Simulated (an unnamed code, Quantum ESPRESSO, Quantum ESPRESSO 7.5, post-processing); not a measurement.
# Gate doping of Zr2CO2 MXene, 1 layer

Wanted: induced charge and band edges of Zr2CO2 MXene, 1 layer beside a charged plate.

Method: plane-wave DFT, LDA, GBRV ultrasoft pseudopotentials (geometry by the unnamed code with PAW datasets; geometry under PBE), in Quantum ESPRESSO 7.5.

This is a report of a sequence of runs, with most program output left out.

## (1) The starting structure

The cell holds 5 atoms: 2 O, 2 Zr and 1 C. Cell: a = 3.289 Å, b = 3.289 Å, c = 26.953 Å, α = 90.0°, β = 90.0°, γ = 120.0°. It derives from Zr2CO2. Vacuum lies along c.

## (2) Geometry from the unnamed code

A relaxation in the unnamed code fixes the structure of this slab for the runs on it.

input.yaml

```yaml
crystal:
  lattice:
    - [3.289, 0.0, 0.0]
    - [-1.6445, 2.848357553, 0.0]
    - [0.0, 0.0, 26.9529467956]
  atoms:
    - { symbol: O, position: [0.3333333333, 0.6666666667, 0.4081186404] }
    - { symbol: Zr, position: [0.6666666667, 0.3333333333, 0.45185121] }
    - { symbol: C, position: [0.0, 0.0, 0.5] }
    - { symbol: Zr, position: [0.3333333333, 0.6666666667, 0.54814879] }
    - { symbol: O, position: [0.6666666667, 0.3333333333, 0.5918813596] }
kpoints:
  mp_grid: { grid: [12, 12, 1] }
hamiltonian:
  xc: pbe
scf:
  occupations: { method: fermi_dirac, width: 0.05 }
  convergence: { dr2_threshold: 1.0e-08 }
efield:
  axis: 3
  dipole_correction: true
  ramp_position: 0.97
  ramp_width: 0.04
relax:
  f_tol: 0.01
  cell: { fix: [c, alpha, beta] }
output:
  write_potential: true
  write_density: true
  volumetric_format: npy
```

Started as:

```sh
$ dft run input.yaml --threads 4 --pin off --max-ram 8192MiB --backend cpu --events-out ev --progress --plain --runs-dir out
```

Elapsed: 21 s, on 4 threads of Arm Neoverse V2, shared host; peak memory 0.57 GiB.

The steps of the relaxation:

| step | energy less that of the first step (eV) | largest force component (eV/Å) | pressure (GPa) | volume (Å³) |
| --- | --- | --- | --- | --- |
| 1 | 0.0000 | 4.9864 | -0.89 | 252.50 |
| 2 | -0.7998 | 2.0427 | -0.64 | 253.88 |
| 3 | -0.8393 | 0.4917 | -0.64 | 265.88 |
| 4 | -0.9725 | 0.2982 | 0.22 | 253.92 |
| 5 | -0.9757 | 0.0212 | 0.01 | 255.21 |
| 6 | -0.9757 | 0.0029 | 0.00 | 255.19 |
| 7* | -0.9778 | 0.0026 | 0.02 | 255.19 |

Relaxation steps marked * repeat the geometry before them on a plane-wave basis chosen anew for their cell, so energy and pressure can jump there.

| cell as run | before | after | change |
| --- | --- | --- | --- |
| a (Å) | 3.289 | 3.306 | +0.5 % |
| b (Å) | 3.289 | 3.306 | +0.5 % |

The atoms that moved most (Å, along periodic axes as changes of fractional coordinates times the final cell, across vacuum about the mean position):

| atom | dx | dy | dz | length |
| --- | --- | --- | --- | --- |
| O1 | 0.000 | 0.000 | 0.159 | 0.159 |
| O5 | 0.000 | 0.000 | -0.159 | 0.159 |
| Zr4 | 0.000 | 0.000 | 0.100 | 0.100 |
| Zr2 | 0.000 | 0.000 | -0.100 | 0.100 |

Final coordinates:

```xyz
5
Lattice="3.3065 0.0000 0.0000 -1.6532 2.8635 0.0000 0.0000 0.0000 26.9529" Properties=species:S:1:pos:R:3
O     0.0000    1.9090   11.1593
Zr    1.6532    0.9545   12.0783
C     0.0000    0.0000   13.4765
Zr    0.0000    1.9090   14.8746
O     1.6532    0.9545   15.7937
```

Numbers from this step:

* free energy: -9759.6472 eV
* Fermi energy: -0.3798 eV
* gap by band count: 0.9645 eV
* symmetry operations: 6
* dipole along the normal: -1.05e-5 e·Å
* vacuum level at the upper face over a Fermi level inside the gap: 4.879 eV
* vacuum level at the lower face over a Fermi level inside the gap: 4.878 eV

## (3) Ground state: neutral sheet, no gate

The neutral sheet is the reference for densities and bands.

Level of this step: plane-wave DFT, LDA, GBRV ultrasoft pseudopotentials (Quantum ESPRESSO 7.5).

g0.in

```
&control
  prefix = 'g0'
  outdir = './out'
  pseudo_dir = './pseudo'
  calculation = 'scf'
  tprnfor = .true.
  tefield = .true.
  dipfield = .true.
/
&system
  ibrav = 0
  nat = 5
  ntyp = 3
  ecutwfc = 40
  ecutrho = 200
  occupations = 'smearing'
  smearing = 'fd'
  degauss = 0.004
  edir = 3
  emaxpos = 0.20319
  eopreg = 0.01
  eamp = 0.0
  nbnd = 26
/
&electrons
  conv_thr = 1e-07
  mixing_beta = 0.4
  electron_maxstep = 120
  mixing_mode = 'local-TF'
/
ATOMIC_SPECIES
  O   15.9990  o_lda_v1.2.uspp.F.UPF
  Zr  91.2240  zr_lda_v1.uspp.F.UPF
  C   12.0110  c_lda_v1.2.uspp.F.UPF
CELL_PARAMETERS angstrom
  3.30646442790344 0.00000000000000 0.00000000000000
  -1.65323221395172 2.86348219127396 -0.00000000000000
  0.00000000000000 -0.00000000000000 26.95294679560000
ATOMIC_POSITIONS crystal
  O   0.333333333333 0.666666666667 0.414028247338
  Zr  0.666666666667 0.333333333333 0.448126982311
  C   -0.000000000000 -0.000000000000 0.499999872189
  Zr  0.333333333333 0.666666666667 0.551873119833
  O   0.666666666667 0.333333333333 0.585971778329
K_POINTS automatic
  12 12 1 0 0 0
```

Started as:

```sh
$ OMP_NUM_THREADS=1 mpirun -n 4 pw.x -nk 4 -in g0.in > g0.out
```

Hardware: 4 MPI ranks.

Read from the output:

```
free energy                          : -3744.7006 eV
Fermi energy                         : -0.7349 eV
dipole along the normal              : -2.08e-5 e·Å
valence top, on the run's zero       : -1.158 eV
conduction bottom, on the run's zero : -0.2539 eV
gap by band count                    : 0.9045 eV
```

The run needed 24 iterations to bring the estimated error under 1e-07 Ry.

## (4) Density by pp.x

plot_num = 0 writes the valence density.

g0.rho.in

```
&inputpp
  prefix = 'g0'
  outdir = './out'
  filplot = 'g0.rho.dat'
  plot_num = 0
/
```

Started as:

```sh
$ OMP_NUM_THREADS=1 mpirun -n 4 pp.x -in g0.rho.in > g0.rho.out
```

Numbers from this step:

```
electrons by integration : 40.00 e
```

Mean over planes. Valence density, planar mean against z:

| z (Å) | valence density, planar mean (e/Å³) |
| --- | --- |
| 8.0 | 3.1e-5 |
| 8.5 | 1.7e-4 |
| 9.0 | 9.0e-4 |
| 9.5 | 0.00509 |
| 10.0 | 0.0293 |
| 10.5 | 0.182 |
| 11.0 | 0.743 |
| 11.5 | 0.953 |
| 12.0 | 0.887 |
| 12.5 | 0.779 |
| 13.0 | 0.432 |
| 13.5 | 0.461 |
| 14.0 | 0.434 |
| 14.5 | 0.822 |
| 15.0 | 0.913 |
| 15.5 | 0.941 |
| 16.0 | 0.686 |
| 16.5 | 0.151 |
| 17.0 | 0.0251 |
| 17.5 | 0.00429 |
| 18.0 | 7.7e-4 |
| 18.5 | 1.4e-4 |
| 19.0 | 2.6e-5 |

Valence density in the ca plane at fractional y = 0.333, with atoms of Zr and O within 0.2 Å of it. It is the smooth field of the valence electrons, not physical close to the nuclei.

Ten steps, logarithmic in the rise over the least value, from '0' (0.0 e/Å³) to '9' (6.3 e/Å³), each cell a mean:
```
00000000000000001235665333333455421000000000
00000000000000001258887432224688631000000000
00000000000000001268478522224799841000000000
00000000000000001268788522224799741000000000
00000000000000001246876432223566531000000000
00000000000000001234444333334443210000000000
00000000000000012343333444445432100000000000
00000000000000012343333444445432100000000000
00000000000000012333333344344433210000000000
```
Columns run along c (16.0 Å, from fractional 0.18 to 0.77 of the cell), rows up along a (3.3 Å). Atoms in or near the plane, at fractional coordinates: Zr at (0.45, 0.67), O at (0.59, 0.67).

## (5) Potential by pp.x

The neutral sheet's potential is written as the reference.

g0.pot.in

```
&inputpp
  prefix = 'g0'
  outdir = './out'
  filplot = 'g0.pot.dat'
  plot_num = 11
/
```

Started as:

```sh
$ OMP_NUM_THREADS=1 mpirun -n 4 pp.x -in g0.pot.in > g0.pot.out
```

## (6) Band structure: neutral sheet, no gate

The density is frozen and the levels are solved along a path.

g0.bands.in, as its differences from the input of step 3:

```diff
@@ -1,7 +1,6 @@
 &control
-  prefix = 'g0'
+  prefix = 'g0.bands'
   outdir = './out'
   pseudo_dir = './pseudo'
-  calculation = 'scf'
-  tprnfor = .true.
+  calculation = 'bands'
   tefield = .true.
@@ -44,3 +43,7 @@
   O   0.666666666667 0.333333333333 0.585971778329
-K_POINTS automatic
-  12 12 1 0 0 0
+K_POINTS crystal_b
+4
+  0.0000000000 0.0000000000 0.0000000000 14
+  0.5000000000 0.0000000000 0.0000000000 14
+  0.3333333333 0.3333333333 0.0000000000 14
+  0.0000000000 0.0000000000 0.0000000000 1
```

Started as:

```sh
$ cp -r out/g0.save out/g0.bands.save
$ cp out/g0.xml out/g0.bands.xml
$ OMP_NUM_THREADS=1 mpirun -n 4 pw.x -nk 4 -in g0.bands.in > g0.bands.out
```

Hardware: 4 MPI ranks.

This step gave:

| Property | Result |
| --- | --- |
| valence top, on the run's zero | -1.156 eV |
| conduction bottom, on the run's zero | -0.2512 eV |
| gap by band count | 0.9046 eV |

Band numbers count within the set of bands kept for display. The electronic bands at the labelled points (eV, zero at the highest filled level of the SCF mesh; v1 is the highest filled band, c1 the lowest empty one):

| point | v4 | v3 | v2 | v1 | c1 | c2 | c3 | c4 |
| --- | --- | --- | --- | --- | --- | --- | --- | --- |
| Γ | -4.18 | -1.19 | 0.00 | 0.00 | 1.77 | 1.77 | 2.24 | 3.17 |
| halfway | -3.74 | -2.25 | -1.06 | -1.00 | 1.24 | 3.01 | 3.09 | 3.82 |
| M | -3.47 | -2.80 | -1.33 | -1.02 | 0.91 | 3.08 | 3.85 | 4.18 |
| halfway | -3.52 | -2.65 | -1.84 | -1.55 | 1.62 | 3.11 | 3.28 | 3.89 |
| K | -3.67 | -2.27 | -2.23 | -2.23 | 2.06 | 2.96 | 2.96 | 3.79 |
| halfway | -3.81 | -2.24 | -1.61 | -1.11 | 1.59 | 2.75 | 3.50 | 3.55 |
| Γ | -4.18 | -1.19 | 0.00 | 0.00 | 1.77 | 1.77 | 2.24 | 3.17 |

Along this path the valence top lies at Γ and the conduction bottom at M.

## (7) SCF with pw.x: charge -0.0375 e against a gate

gate = .true. adds a charged plate at zgate that balances tot_charge; a barrier (block_1 to block_2, block_height) keeps the electrons off it, and dipfield leaves the far side free of field. Negative tot_charge adds electrons. The total energies that the log prints beside a gate are not used here.

g1.in, as its differences from the input of step 3:

```diff
@@ -1,3 +1,3 @@
 &control
-  prefix = 'g0'
+  prefix = 'g1'
   outdir = './out'
@@ -8,2 +8,3 @@
   dipfield = .true.
+  gate = .true.
 /
@@ -22,2 +23,8 @@
   eamp = 0.0
+  zgate = 0.21519
+  block = .true.
+  block_1 = 0.140986
+  block_2 = 0.289393
+  block_height = 2.0
+  tot_charge = -0.0375
   nbnd = 26
@@ -29,2 +36,3 @@
   mixing_mode = 'local-TF'
+  startingpot = 'file'
 /
```

Started as:

```sh
$ cp -r out/g0.save out/g1.save
$ OMP_NUM_THREADS=1 mpirun -n 4 pw.x -nk 4 -in g1.in > g1.out
```

Read from the output:

```
Fermi energy : 0.0179 eV
```

The run needed 17 iterations to bring the estimated error under 1e-07 Ry.

## (8) Density by pp.x

g1.rho.in

```
&inputpp
  prefix = 'g1'
  outdir = './out'
  filplot = 'g1.rho.dat'
  plot_num = 0
/
```

Started as:

```sh
$ OMP_NUM_THREADS=1 mpirun -n 4 pp.x -in g1.rho.in > g1.rho.out
```

Numbers from this step:

```
electrons by integration : 40.04 e
```

The density integrates to 40.038 electrons, as the 40.04 of the input ask.

## (9) Potential by pp.x

The potential should show the barrier, the kink at the plate, the step of the dipole correction and a flat far side.

g1.pot.in

```
&inputpp
  prefix = 'g1'
  outdir = './out'
  filplot = 'g1.pot.dat'
  plot_num = 11
/
```

Started as:

```sh
$ OMP_NUM_THREADS=1 mpirun -n 4 pp.x -in g1.pot.in > g1.pot.out
```

Electrostatic potential energy of an electron, with the sawtooth; zero at the Fermi level. Table of potential energy, planar mean by z:

z (Å), potential energy, planar mean (eV) and a bar from the least value:
```
        0        4.9 ################
        1        4.9 ################
        2        4.9 ################
        3        4.9 ################
        4       25.1 ##########################
        5       32.1 ##############################
        6       28.7 ############################
        7       29.5 #############################
        8        3.0 ###############
        9        3.7 ###############
       10        3.9 ###############
       11       -7.5 #########
       12      -25.5 
       13       -5.3 ###########
       14       -5.4 ##########
       15      -24.8 
       16       -6.2 ##########
       17        4.5 ################
       18        4.9 ################
       19        4.9 ################
       20        4.9 ################
       21        4.9 ################
       22        4.9 ################
       23        4.9 ################
       24        4.9 ################
       25        4.9 ################
       26        4.9 ################
```

## (10) Induced charge

The planar mean oscillates, so the rows of the table below give means over windows of 1 Å about each position, cut where the curve ends. Its maxima inside the range that stand out by 2 % of the span (Å: e/Å³): 10.4: 0.00253, 11.3: 0.00135, 12.8: 4.0e-4, 14.9: 8.9e-5, 15.5: 6.8e-5, 16.2: 1.4e-4. Its minima: 11.1: 0.00105, 11.9: 1.4e-5, 14.4: -1.8e-4, 15.3: -4.3e-6, 15.8: -8.4e-5.

Table of planar mean by z; means over each step:

z (Å), planar mean (e/Å³) and a bar from the least value:
```
        6    0.00000 #
        7    0.00000 #
        8    0.00002 #
        9    0.00028 ######
       10    0.00166 ##############################
       11    0.00154 ############################
       12    0.00018 ####
       13    0.00025 #####
       14   -0.00004 
       15    0.00002 #
       16    0.00005 #
       17    0.00002 #
       18    0.00000 #
```

The running integral, electrons below z by z:

| z (Å) | running integral, electrons below z (e/Å²) |
| --- | --- |
| 6 | -2.4e-8 |
| 7 | -4.5e-7 |
| 8 | -6.6e-7 |
| 9 | 9.1e-5 |
| 10 | 9.5e-4 |
| 11 | 0.00297 |
| 12 | 0.00364 |
| 13 | 0.00385 |
| 14 | 0.00394 |
| 15 | 0.00389 |
| 16 | 0.00390 |
| 17 | 0.00396 |
| 18 | 0.00396 |
| 19 | 0.00396 |
| 20 | 0.00396 |
| 21 | 0.00396 |
| 22 | 0.00396 |
| 23 | 0.00396 |
| 24 | 0.00396 |
| 25 | 0.00396 |
| 26 | 0.00396 |

## (11) SCF with pw.x: charge 0.0375 e against a gate

g2.in, as its differences from the input of step 7:

```diff
@@ -1,3 +1,3 @@
 &control
-  prefix = 'g1'
+  prefix = 'g2'
   outdir = './out'
@@ -28,3 +28,3 @@
   block_height = 2.0
-  tot_charge = -0.0375
+  tot_charge = 0.0375
   nbnd = 26
```

Started as:

```sh
$ cp -r out/g1.save out/g2.save
$ OMP_NUM_THREADS=1 mpirun -n 4 pw.x -nk 4 -in g2.in > g2.out
```

This step gave:

```
Fermi energy : -1.664 eV
```

## (12) Density by pp.x

g2.rho.in

```
&inputpp
  prefix = 'g2'
  outdir = './out'
  filplot = 'g2.rho.dat'
  plot_num = 0
/
```

Started as:

```sh
$ OMP_NUM_THREADS=1 mpirun -n 4 pp.x -in g2.rho.in > g2.rho.out
```

Numbers from this step:

| Quantity | Value |
| --- | --- |
| electrons by integration | 39.96 e |

## (13) Potential by pp.x

plot_num = 11 writes the bare and Hartree potential. It leaves out exchange and correlation, which fade slowly, so it flattens close to the surface.

g2.pot.in

```
&inputpp
  prefix = 'g2'
  outdir = './out'
  filplot = 'g2.pot.dat'
  plot_num = 11
/
```

Started as:

```sh
$ OMP_NUM_THREADS=1 mpirun -n 4 pp.x -in g2.pot.in > g2.pot.out
```

## (14) Bands along a path: charge 0.0375 e against a gate

g2.bands.in, as its differences from the input of step 6:

```diff
@@ -1,3 +1,3 @@
 &control
-  prefix = 'g0.bands'
+  prefix = 'g2.bands'
   outdir = './out'
@@ -7,2 +7,3 @@
   dipfield = .true.
+  gate = .true.
 /
@@ -21,2 +22,8 @@
   eamp = 0.0
+  zgate = 0.21519
+  block = .true.
+  block_1 = 0.140986
+  block_2 = 0.289393
+  block_height = 2.0
+  tot_charge = 0.0375
   nbnd = 26
```

Started as:

```sh
$ cp -r out/g2.save out/g2.bands.save
$ cp out/g2.xml out/g2.bands.xml
$ OMP_NUM_THREADS=1 mpirun -n 4 pw.x -nk 4 -in g2.bands.in > g2.bands.out
```

Hardware: 4 MPI ranks.

Read from the output:

| Quantity | Value |
| --- | --- |
| valence top, on the run's zero | -1.503 eV |
| conduction bottom, on the run's zero | -0.5559 eV |
| gap by band count | 0.9468 eV |

Band numbers count within the set of bands kept for display. Electronic bands along the path, in eV, zero at the Fermi level; # counts the bands kept:

| point | #6 | #7 | #8 | #9 | #10 | #11 | #12 | #13 |
| --- | --- | --- | --- | --- | --- | --- | --- | --- |
| Γ | -3.92 | -0.99 | 0.16 | 0.16 | 1.95 | 1.95 | 2.43 | 3.37 |
| halfway | -3.51 | -2.08 | -0.88 | -0.84 | 1.43 | 3.20 | 3.29 | 4.01 |
| M | -3.18 | -2.63 | -1.15 | -0.86 | 1.11 | 3.29 | 4.05 | 4.39 |
| halfway | -3.25 | -2.48 | -1.67 | -1.37 | 1.81 | 3.31 | 3.48 | 4.08 |
| K | -3.43 | -2.10 | -2.06 | -2.01 | 2.25 | 3.11 | 3.23 | 3.98 |
| halfway | -3.59 | -2.06 | -1.45 | -0.93 | 1.78 | 2.94 | 3.70 | 3.76 |
| Γ | -3.92 | -0.99 | 0.16 | 0.16 | 1.95 | 1.95 | 2.43 | 3.37 |

An edge by band count lies at the Fermi level or within reach of the smearing, so that band is partly filled.

Along this path the valence top lies at Γ and the conduction bottom at M.

## (15) Induced charge

The planar mean oscillates, so the rows of the table below give means over windows of 1 Å about each position, cut where the curve ends. Its maxima inside the range that stand out by 2 % of the span (Å: e/Å³): 11.0: -0.00127, 12.1: 2.6e-4, 14.5: 2.2e-4. Its minima: 10.6: -0.00249, 11.2: -0.00151, 13.5: -9.9e-4, 15.8: -2.4e-4.

The planar mean by z; means over each step:

z (Å), planar mean (e/Å³) and a bar from the least value:
```
        6    0.00000 ############################
        7    0.00000 ############################
        8   -0.00002 ###########################
        9   -0.00023 ########################
       10   -0.00157 #
       11   -0.00164 
       12   -0.00003 ###########################
       13   -0.00043 ####################
       14   -0.00012 ##########################
       15    0.00014 ##############################
       16   -0.00007 ##########################
       17    0.00001 ############################
       18    0.00000 ############################
       19    0.00000 ############################
```

Table of running integral, electrons below z by z:

| z (Å) | running integral, electrons below z (e/Å²) |
| --- | --- |
| 6.5 | -1.0e-7 |
| 7.0 | -4.7e-7 |
| 7.5 | -2.1e-6 |
| 8.0 | -7.5e-6 |
| 8.5 | -2.5e-5 |
| 9.0 | -8.5e-5 |
| 9.5 | -2.9e-4 |
| 10.0 | -8.5e-4 |
| 10.5 | -0.00197 |
| 11.0 | -0.00287 |
| 11.5 | -0.00351 |
| 12.0 | -0.00355 |
| 12.5 | -0.00349 |
| 13.0 | -0.00364 |
| 13.5 | -0.00397 |
| 14.0 | -0.00412 |
| 14.5 | -0.00402 |
| 15.0 | -0.00394 |
| 15.5 | -0.00390 |
| 16.0 | -0.00397 |
| 16.5 | -0.00397 |
| 17.0 | -0.00396 |
| 17.5 | -0.00396 |
| 18.0 | -0.00396 |
| 18.5 | -0.00396 |
| 19.0 | -0.00396 |
| 19.5 | -0.00396 |
| 20.0 | -0.00396 |
| 20.5 | -0.00396 |
| 21.0 | -0.00396 |
| 21.5 | -0.00396 |
| 22.0 | -0.00396 |
| 22.5 | -0.00396 |
| 23.0 | -0.00396 |
| 23.5 | -0.00396 |
| 24.0 | -0.00396 |
| 24.5 | -0.00396 |
| 25.0 | -0.00396 |
| 25.5 | -0.00396 |
| 26.0 | -0.00396 |
| 26.5 | -0.00396 |

## (16) Self-consistent run: charge -0.0937 e against a gate

g3.in, as its differences from the input of step 11:

```diff
@@ -1,3 +1,3 @@
 &control
-  prefix = 'g2'
+  prefix = 'g3'
   outdir = './out'
@@ -28,3 +28,3 @@
   block_height = 2.0
-  tot_charge = 0.0375
+  tot_charge = -0.0937
   nbnd = 26
```

Started as:

```sh
$ cp -r out/g2.save out/g3.save
$ OMP_NUM_THREADS=1 mpirun -n 4 pw.x -nk 4 -in g3.in > g3.out
```

Read from the output:

| Item | Value |
| --- | --- |
| Fermi energy | 0.5222 eV |

## (17) Density by pp.x

g3.rho.in

```
&inputpp
  prefix = 'g3'
  outdir = './out'
  filplot = 'g3.rho.dat'
  plot_num = 0
/
```

Started as:

```sh
$ OMP_NUM_THREADS=1 mpirun -n 4 pp.x -in g3.rho.in > g3.rho.out
```

Read from the output:

- electrons by integration: 40.09 e

(Continued in part 2 of 2.)

[Logs are printed without paths, hosts, clocks, repeated set-up lines and the standing remarks that a program may print on its own settings, such as how far it seeks lower states.]

[Hosts, paths, dates, database ids (printed as entryN), source tags and the programs' standing remarks are cut or masked in the printed files.]

[Maps of the electrostatic potential energy from the unnamed code leave out the sawtooth potential of an applied field or a dipole correction, so their vacuum need not be flat; planar profiles and work functions include it.]
